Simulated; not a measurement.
Records of electronic-structure calculations.

```cif
data_ytl2ge2
_symmetry_space_group_name_H-M 'I4/mmm'
_symmetry_Int_Tables_number 139
_cell_length_a 4.1926
_cell_length_b 4.1926
_cell_length_c 14.3553
_cell_angle_alpha 90.000
_cell_angle_beta 90.000
_cell_angle_gamma 90.000
_cell_volume 252.33
loop_
_atom_site_label
_atom_site_type_symbol
_atom_site_symmetry_multiplicity
_atom_site_Wyckoff_symbol
_atom_site_fract_x
_atom_site_fract_y
_atom_site_fract_z
_atom_site_occupancy
Tl1 Tl 4 d 0.00000 0.50000 0.25000 1
Y1 Y 2 a 0.00000 0.00000 0.00000 1
Ge1 Ge 4 e 0.00000 0.00000 0.41559 1
_calc_subject 'YTl2Ge2: relaxing a made-up structure'
_calc_method 'DFT, PBEsol, plane-wave PAW, files of the set soft_1, scalar-relativistic, no spin, cell and ions relaxed at zero pressure; PAW set soft_1 (and 1 further level or step)'
_calc_program 'unnamed code'
_calc_settings_of_one_run 'cutoff 420 eV, 8×8×8 k-mesh, Fermi-Dirac occupations, smearing width 0.05 eV, PAW set soft 1'
_calc_cost '2 runs, 50 s in all on 4 threads of Intel Xeon Platinum 8375C at 2.90GHz (Ice Lake), shared host (the runs of this entry)'
_calc_notes 'Bands cross the Fermi level, so it is a metal or semimetal at this level. The electron count is odd, which forces that without spin polarisation or a larger cell. Spin-orbit coupling is left out, which can matter for elements this heavy.'
_calc_space_group_relaxed 'I4/mmm'
_calc_conventional_cell 'a = 4.193, b = 4.193, c = 14.355 Å; α = 90.0°, β = 90.0°, γ = 90.0°'
_calc_volume_per_atom '25.23 Å³ (guess 24.30)'
```

[Logs are printed without paths, hosts, clocks, repeated set-up lines and the standing remarks that a program may print on its own settings, such as how far it seeks lower states.]

[Hosts, paths, dates, database ids (printed as entryN), source tags and the programs' standing remarks are cut or masked in the printed files.]
